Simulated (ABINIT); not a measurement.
# KSnCl3 (Pm-3m): zone-centre phonons, part 2 of 4

Which modes does KSnCl3 (Pm-3m) have at the zone centre?

ABINIT 10.8.3; DFT PBEsol, scalar-relativistic, plane waves, PseudoDojo norm-conserving pseudopotentials.

So far. Step 4 (Relaxing the cell and atoms): The volume changes by -0.0 % in this run and stands +10.7 % from the first cell. The relaxed cell has a = 5.499 Å (conventional setting).

The structure was built from a prototype and need not be the compound's stable phase.

### Step 6. Zone-centre response

At q = 0 one unit cell holds all displacements. The response is solved for single atoms along the cell's directions, and symmetry skips those that follow from others. The crystal is treated as a metal, which screens a static field, so no field response is asked.

dfpt_gamma.abi reads:

```

# common to the responses
getwfk_filepath "gso_WFK"
kptopt 2
nqpt 1
qpt 0.0 0.0 0.0
asr 0
chneut 0

# displacements
rfphon 1
rfatpol 1 5
rfdir 1 1 1
tolvrs 1.0d-10
prtwf 0

# basis, mesh and filling
ecut 33.0
ngkpt 4 4 4
nshiftk 1
shiftk 0.0 0.0 0.0
istwfk *1
occopt 7
tsmear 0.01
nband 31
nstep 100
diemac 1000000.0
prtebands 0
prtgsr 0
useylm 1

# cell and atoms
acell 10.39174378 10.39174378 10.39174378
rprim 
    1.0 0.0 0.0
    0.0 1.0 0.0
    0.0 0.0 1.0
ntypat 3
znucl 19 50 17
natom 5
typat 1 2 3 3 3
xred 
    0.0 0.0 0.0
    0.5 0.5 0.5
    0.5 0.5 0.0
    0.5 0.0 0.5
    0.0 0.5 0.5
pp_dirpath "./pseudo"
pseudos "K.upf, Sn.upf, Cl.upf"
```

Command:

```sh
> OMP_NUM_THREADS=1 mpirun -n 4 abinit dfpt_gamma.abi > dfpt_gamma.log
```

Numbers of over 12 decimals in the logs are rounded to 6 here.

dfpt_gamma.abo, the main output file:

```text
[banners, grids, parts of the stress and lines that vanish by symmetry left out]
- input  file    -> dfpt_gamma.abi
- output file    -> dfpt_gamma.abo
- root for input  files -> dfpt_gammai
- root for output files -> dfpt_gammao

 Symmetries : space group Pm -3 m (#221); Bravais cP (primitive cubic)
================================================================================
 Values of the parameters that define the memory need of the present run (RF).
     intxc =       0      iscf =       7    lmnmax =      18     lnmax =       6
     mgfft =      54  mpssoang =       3    mqgrid =    3001     natom =       5
  nloc_mem =       1    nspden =       1   nspinor =       1    nsppol =       1
      nsym =      48    n1xccc =    2501    ntypat =       3    occopt =       7
   xclevel =       2
-    mband =          31        mffmem =           1         mkmem =           9
-   mkqmem =           9        mk1mem =           9           mpw =       10192
      nfft =      157464          nkpt =          36
- my_mband =          31
================================================================================
================================================================================

--------------------------------------------------------------------------------
------------- Echo of variables that govern the present computation ------------
--------------------------------------------------------------------------------
-
- outvars: echo of selected default values
-   iomode0 =  0 , fftalg0 =312 , wfoptalg0 =  0
-
- outvars: echo of global parameters not present in the input file
-  max_nthreads =    1
-
 -outvars: echo values of preprocessed input variables
 [... echo left out ...]
================================================================================

 chkinp: Checking input parameters for consistency.

[...]
== DATASET  1 ==================================================================
-   mpi_nproc: 4, omp_nthreads: 1 (-1 if OMP is not activated)

--- !DatasetInfo
iteration_state: {dtset: 1, }
dimensions: {natom: 5, nkpt: 36, mband: 31, nsppol: 1, nspinor: 1, nspden: 1, mpw: 10192, }
cutoff_energies: {ecut:  33.0, pawecutdg:  -1.0, }
electrons: {nelect:   4.40000000E+01, charge:   0.00000000E+00, occopt:   7.00000000E+00, tsmear:   1.00000000E-02, }
meta: {optdriver: 1, rfphon: 1, }
...

 mkfilename: getwfk from: gso_WFK

 Real(R)+Recip(G) space primitive vectors, cartesian coordinates (Bohr,Bohr^-1):
 R(1)= 10.3917438  0.0000000  0.0000000  G(1)=  0.0962302  0.0000000  0.0000000
 R(2)=  0.0000000 10.3917438  0.0000000  G(2)=  0.0000000  0.0962302  0.0000000
 R(3)=  0.0000000  0.0000000 10.3917438  G(3)=  0.0000000  0.0000000  0.0962302
 Unit cell volume ucvol=  1.1221871E+03 bohr^3
 Angles (23,13,12)=  9.00000000E+01  9.00000000E+01  9.00000000E+01 degrees
 setup1 : take into account q-point for computing boxcut.

 getcut: wavevector=  0.0000  0.0000  0.0000  ngfft=  54  54  54
         ecut(hartree)=     33.000   => boxcut(ratio)=   2.00948

--- Pseudopotential description ------------------------------------------------
- pspini: atom type   1  psp file is ./pseudo/K.upf

- pspini: atom type   2  psp file is ./pseudo/Sn.upf

- pspini: atom type   3  psp file is ./pseudo/Cl.upf

   2.97600655E+03                                ecore*ucvol(ha*bohr**3)
--------------------------------------------------------------------------------

 ==>  initialize data related to q vector <==

 The list of irreducible perturbations for this q vector is:
    1)    idir= 1    ipert=   1
    2)    idir= 1    ipert=   2
    3)    idir= 1    ipert=   3
    4)    idir= 3    ipert=   3

[...]
The perturbation idir=   2  ipert=   1 is
 symmetric of a previously calculated perturbation.
 So, its SCF calculation is not needed.

 The perturbation idir=   3  ipert=   1 is
 symmetric of a previously calculated perturbation.
 So, its SCF calculation is not needed.

 The perturbation idir=   2  ipert=   2 is
 symmetric of a previously calculated perturbation.
 So, its SCF calculation is not needed.

 The perturbation idir=   3  ipert=   2 is
 symmetric of a previously calculated perturbation.
 So, its SCF calculation is not needed.

[...]
The perturbation idir=   2  ipert=   5 is
 symmetric of a previously calculated perturbation.
 So, its SCF calculation is not needed.

 The perturbation idir=   3  ipert=   5 is
 symmetric of a previously calculated perturbation.
 So, its SCF calculation is not needed.

--------------------------------------------------------------------------------
 Perturbation wavevector (in red.coord.)   0.000000  0.000000  0.000000
 Perturbation : displacement of atom   1   along direction   1
 Found     8 symmetries that leave the perturbation invariant.

[...]
dfpt_looppert : total number of electrons, from k and k+q
  fully or partially occupied states are    4.400000E+01 and    4.400000E+01.
 Initialisation of the first-order wave-functions :
  ireadwf=   0

--- !BeginCycle
iteration_state: {dtset: 1, }
solver: {iscf: 7, nstep: 100, nline: 4, wfoptalg: 0, }
tolerances: {tolvrs: 1.00E-10, }
...

     iter   2DEtotal(Ha)        deltaE(Ha) residm    vres2
-ETOT  1   5.555363     -3.569E+03 1.862E+01 8.631E+02
 ETOT  2  0.262825     -5.293E+00 4.292E-01 1.004E+03
 ETOT  3 -0.303684     -5.665E-01 1.797E-01 8.310E+01
 ETOT  4 -0.319044     -1.536E-02 8.455E-02 1.130E+01
 ETOT  5 -0.319740     -6.954E-04 2.450E-02 2.111E+00
[...]
At SCF step   13       vres2   =  4.59E-11 < tolvrs=  1.00E-10 =>converged.
[...]
Mean square residual over all n,k,spin=   39.758E-07; max=  15.192E-04

 Thirteen components of 2nd-order total energy (hartree) are
 1,2,3: 0th-order hamiltonian combined with 1st-order wavefunctions
     kin0=   3.14995010E+03 eigvalue=   4.85578440E+02  local=  -3.02009760E+03
 4,5,6: 1st-order hamiltonian combined with 1st and 0th-order wfs
 loc psp =  -3.29087527E+03  Hartree=   1.00635950E+03     xc=  -2.42225097E+02
 note that "loc psp" includes a xc core correction that could be resolved
 7,8,9: eventually, occupation + non-local contributions
    edocc=   1.76705396E+02     enl0=   2.01823681E+03   enl1=  -3.85813983E+03
 1-9 gives the relaxation energy (to be shifted if some occ is /=2.0)
   erelax=  -3.57450755E+03
 10,11,12 Non-relaxation  contributions : frozen-wavefunctions and Ewald
 fr.local=   1.56180194E+03 fr.nonlo=   1.92965704E+03  Ewald=   1.26972811E+02
 13,14 Frozen wf xc core corrections (1) and (2)
 frxc 1  =  -2.71108545E+02  frxc 2 =   2.26864341E+02
 Resulting in :
 2DEtotal=   -0.3199673933E+00 Ha. Also 2DEtotal=   -0.870675632469E+01 eV
    (2DErelax=   -3.5745075488E+03 Ha. 2DEnonrelax=    3.5741875814E+03 Ha)
    (  non-var. 2DEtotal :   -3.1996675534E-01 Ha)

[...]
Perturbation wavevector (in red.coord.)   0.000000  0.000000  0.000000
 Perturbation : displacement of atom   2   along direction   1
 Found     8 symmetries that leave the perturbation invariant.

[...]
dfpt_looppert : total number of electrons, from k and k+q
  fully or partially occupied states are    4.400000E+01 and    4.400000E+01.
 Initialisation of the first-order wave-functions :
  ireadwf=   0

--- !BeginCycle
iteration_state: {dtset: 1, }
solver: {iscf: 7, nstep: 100, nline: 4, wfoptalg: 0, }
tolerances: {tolvrs: 1.00E-10, }
...

     iter   2DEtotal(Ha)        deltaE(Ha) residm    vres2
-ETOT  1   11.170329468222     -3.607E+04 4.586E+01 2.973E+03
[...]
At SCF step   13       vres2   =  7.60E-11 < tolvrs=  1.00E-10 =>converged.
[...]
Mean square residual over all n,k,spin=   10.974E-08; max=  28.292E-06

 Thirteen components of 2nd-order total energy (hartree) are
 1,2,3: 0th-order hamiltonian combined with 1st-order wavefunctions
     kin0=   4.63982103E+04 eigvalue=   4.66167188E+03  local=  -2.32010618E+04
 4,5,6: 1st-order hamiltonian combined with 1st and 0th-order wfs
 loc psp =  -9.63119418E+03  Hartree=   3.17732068E+03     xc=  -5.75807681E+02
 note that "loc psp" includes a xc core correction that could be resolved
 7,8,9: eventually, occupation + non-local contributions
    edocc=   2.41410481E+01     enl0=   5.59477382E+03   enl1=  -6.25273024E+04
 1-9 gives the relaxation energy (to be shifted if some occ is /=2.0)
   erelax=  -3.60792483E+04
 10,11,12 Non-relaxation  contributions : frozen-wavefunctions and Ewald
 fr.local=   4.48382349E+03 fr.nonlo=   3.12316262E+04  Ewald=   1.69297081E+02
 13,14 Frozen wf xc core corrections (1) and (2)
 frxc 1  =  -1.29027172E+03  frxc 2 =   1.48647878E+03
 Resulting in :
 2DEtotal=    0.1705576873E+01 Ha. Also 2DEtotal=    0.464111110628E+02 eV
    (2DErelax=   -3.6079248287E+04 Ha. 2DEnonrelax=    3.6080953864E+04 Ha)
    (  non-var. 2DEtotal :    1.7055765509E+00 Ha)

[...]
Perturbation wavevector (in red.coord.)   0.000000  0.000000  0.000000
 Perturbation : displacement of atom   3   along direction   1
 Found     4 symmetries that leave the perturbation invariant.

[...]
dfpt_looppert : total number of electrons, from k and k+q
  fully or partially occupied states are    4.400000E+01 and    4.400000E+01.
 Initialisation of the first-order wave-functions :
  ireadwf=   0

--- !BeginCycle
iteration_state: {dtset: 1, }
solver: {iscf: 7, nstep: 100, nline: 4, wfoptalg: 0, }
tolerances: {tolvrs: 1.00E-10, }
...

     iter   2DEtotal(Ha)        deltaE(Ha) residm    vres2
-ETOT  1   1.526309     -1.354E+03 4.639E+00 1.745E+03
[...]
At SCF step   14       vres2   =  5.43E-11 < tolvrs=  1.00E-10 =>converged.
[...]
Mean square residual over all n,k,spin=   15.373E-07; max=  97.705E-05

 Thirteen components of 2nd-order total energy (hartree) are
 1,2,3: 0th-order hamiltonian combined with 1st-order wavefunctions
     kin0=   1.27347958E+03 eigvalue=   4.83386658E+01  local=  -9.95813434E+02
 4,5,6: 1st-order hamiltonian combined with 1st and 0th-order wfs
 loc psp =  -1.12776985E+03  Hartree=   4.06853534E+02     xc=  -1.03188627E+02
 note that "loc psp" includes a xc core correction that could be resolved
 7,8,9: eventually, occupation + non-local contributions
    edocc=   2.77520420E+01     enl0=   6.97849174E+02   enl1=  -1.58277202E+03
 1-9 gives the relaxation energy (to be shifted if some occ is /=2.0)
   erelax=  -1.35527094E+03
 10,11,12 Non-relaxation  contributions : frozen-wavefunctions and Ewald
 fr.local=   6.29699844E+02 fr.nonlo=   7.92856274E+02  Ewald=  -3.16067471E+01
 13,14 Frozen wf xc core corrections (1) and (2)
 frxc 1  =  -2.26195713E+02  frxc 2 =   1.90334795E+02
 Resulting in :
 2DEtotal=   -0.1824833682E+00 Ha. Also 2DEtotal=   -0.496562541662E+01 eV
    (2DErelax=   -1.3552709371E+03 Ha. 2DEnonrelax=    1.3550884537E+03 Ha)
    (  non-var. 2DEtotal :   -1.8248262503E-01 Ha)

[...]
Perturbation wavevector (in red.coord.)   0.000000  0.000000  0.000000
 Perturbation : displacement of atom   3   along direction   3
 Found     8 symmetries that leave the perturbation invariant.

--------------------------------------------------------------------------------

--------------------------------------------------------------------------------

 dfpt_looppert : total number of electrons, from k and k+q
  fully or partially occupied states are    4.400000E+01 and    4.400000E+01.
 Initialisation of the first-order wave-functions :
  ireadwf=   0

--- !BeginCycle
iteration_state: {dtset: 1, }
solver: {iscf: 7, nstep: 100, nline: 4, wfoptalg: 0, }
tolerances: {tolvrs: 1.00E-10, }
...

     iter   2DEtotal(Ha)        deltaE(Ha) residm    vres2
-ETOT  1   3.007367     -1.332E+03 5.094E+00 1.072E+03
[...]
ETOT 12  0.286746     -5.593E-11 6.425E-04 1.696E-09
 ETOT 13  0.286746      2.319E-11 3.703E-04 3.389E-11

 At SCF step   13       vres2   =  3.39E-11 < tolvrs=  1.00E-10 =>converged.
[...]
Mean square residual over all n,k,spin=   79.721E-08; max=  37.029E-05

 Thirteen components of 2nd-order total energy (hartree) are
 1,2,3: 0th-order hamiltonian combined with 1st-order wavefunctions
     kin0=   1.24458417E+03 eigvalue=   5.22410375E+01  local=  -9.53430183E+02
 4,5,6: 1st-order hamiltonian combined with 1st and 0th-order wfs
 loc psp =  -1.17403936E+03  Hartree=   4.13966431E+02     xc=  -1.03126606E+02
 note that "loc psp" includes a xc core correction that could be resolved
 7,8,9: eventually, occupation + non-local contributions
    edocc=   4.51528211E+01     enl0=   6.35310693E+02   enl1=  -1.49535737E+03
 1-9 gives the relaxation energy (to be shifted if some occ is /=2.0)
   erelax=  -1.33469837E+03
 10,11,12 Non-relaxation  contributions : frozen-wavefunctions and Ewald
 fr.local=   2.55691143E+02 fr.nonlo=   7.36518398E+02  Ewald=   3.76413094E+02
 13,14 Frozen wf xc core corrections (1) and (2)
 frxc 1  =  -2.27116989E+02  frxc 2 =   1.93479467E+02
 Resulting in :
 2DEtotal=    0.2867461598E+00 Ha. Also 2DEtotal=    0.780276050761E+01 eV
    (2DErelax=   -1.3346983668E+03 Ha. 2DEnonrelax=    1.3349851130E+03 Ha)
    (  non-var. 2DEtotal :    2.8674622888E-01 Ha)

[...]
---- first-order wavefunction calculations are completed ----

 ==> Compute Derivative Database <==

 [... matrices left out ...]
  Phonon wavevector (reduced coordinates) :  0.00000  0.00000  0.00000
 Phonon energies in Hartree :
  -3.309294E-04 -3.309294E-04 -3.309294E-04 -1.563294E-04 -1.563294E-04
  -1.563294E-04 -1.372631E-05 -1.372631E-05 -1.372631E-05  9.492531E-05
   9.492531E-05  9.492531E-05  3.812311E-04  3.812311E-04  3.812311E-04
 Phonon frequencies in cm-1    :
- -7.263061E+01 -7.263061E+01 -7.263061E+01 -3.431035E+01 -3.431035E+01
- -3.431035E+01 -3.012578E+00 -3.012578E+00 -3.012578E+00  2.083370E+01
-  2.083370E+01  2.083370E+01  8.367056E+01  8.367056E+01  8.367056E+01

== END DATASET(S) ==============================================================
================================================================================

 -outvars: echo values of variables after computation
            acell      1.0391743780E+01  1.0391743780E+01  1.0391743780E+01 Bohr
           etotal      2.8674615975E-01
            fcart      0.0000000000E+00  0.0000000000E+00  0.0000000000E+00
           strten      0.0000000000E+00  0.0000000000E+00  0.0000000000E+00
================================================================================
```

Elapsed: 6.7 min, on 4 MPI ranks of Arm Neoverse V1, shared host.

This step gave:

| Property | Result |
| --- | --- |
| largest acoustic frequency at the zone centre before the sum rule | -3.01 cm⁻¹ |
| highest optical zone-centre mode (no LO-TO term) | 83.67 cm⁻¹ |
| lowest optical zone-centre mode | -72.63 cm⁻¹ |

The acoustic modes at Γ come out as far as 3.0 cm⁻¹ from zero, where they should vanish, a small numerical error. The lowest optical mode is imaginary, 73i cm⁻¹, an instability at this level and on this k mesh.

(Continued in part 3 of 4.)

[Host names and launcher messages were left out of these logs when they were recorded.]

[Logs are printed without paths, hosts, clocks, repeated set-up lines and the standing remarks that a program may print on its own settings, such as how far it seeks lower states.]

[Hosts, paths, dates, database ids (printed as entryN), source tags and the programs' standing remarks are cut or masked in the printed files.]
